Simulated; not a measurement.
Rows from a G0W0 calculation on SnS2 (2H monolayer) (G0W0 on PBE, plane waves, PAW; PAW set soft_1; 6×6×1 mesh, 651 empty bands, screening to 90 eV, PAW set soft_1 files), in eV. Spin-orbit coupling is left out.

```
row                       k  band   start       Σx  Σc at the solution      Vxc
  A  (0.000, -0.500, 0.000)    c2  -3.609   -7.726              -3.628  -11.821
  B                       Γ    c1  -5.325  -11.148              -2.849  -14.554
  C                       Γ    c2  -1.845   -7.801              -3.889  -12.212
  D                       Γ    v1  -6.420  -17.993               1.628  -15.783
  E  (0.000, -0.500, 0.000)    c1  -5.640  -10.856              -2.864  -14.321
  F  (0.000, -0.500, 0.000)    v1  -6.705  -17.939               2.142  -15.092
```

Q: Give the quasiparticle energies and the shift of each level.

The quasiparticle equation reads E = start + Σx + Σc(E) − Vxc.

```
row  E (eV)  shift (eV)
  A  -3.141      +0.468
  B  -4.768      +0.557
  C  -1.324      +0.521
  D  -7.002      −0.583
  E  -5.040      +0.601
  F  -7.411      −0.705
```

Limits: not at the basis limit; coarse mesh for a sheet; no spin-orbit coupling.

The run (G0W0, PBE, SnS2, 3 atoms, k-mesh 6×6×1, cutoff 420 eV, 651 empty bands, screening cutoff 90 eV, contour deformation) took 10 min on 4 threads of Arm Neoverse V1, shared host.

[Paths, hosts, dates, memory and timing lines, banners, echoed tables and standing remarks are left out of the program output.]

[Logs are printed without paths, hosts, clocks, repeated set-up lines and the standing remarks that a program may print on its own settings, such as how far it seeks lower states.]

[Runs of the session that timed out or met a known fault of the program may be left out.]

[Cells called generated may have been cut or substituted from an entry of the Crystallography Open Database or the Materials Project.]

[Hosts, paths, dates, database ids (printed as entryN), source tags and the programs' standing remarks are cut or masked in the printed files.]
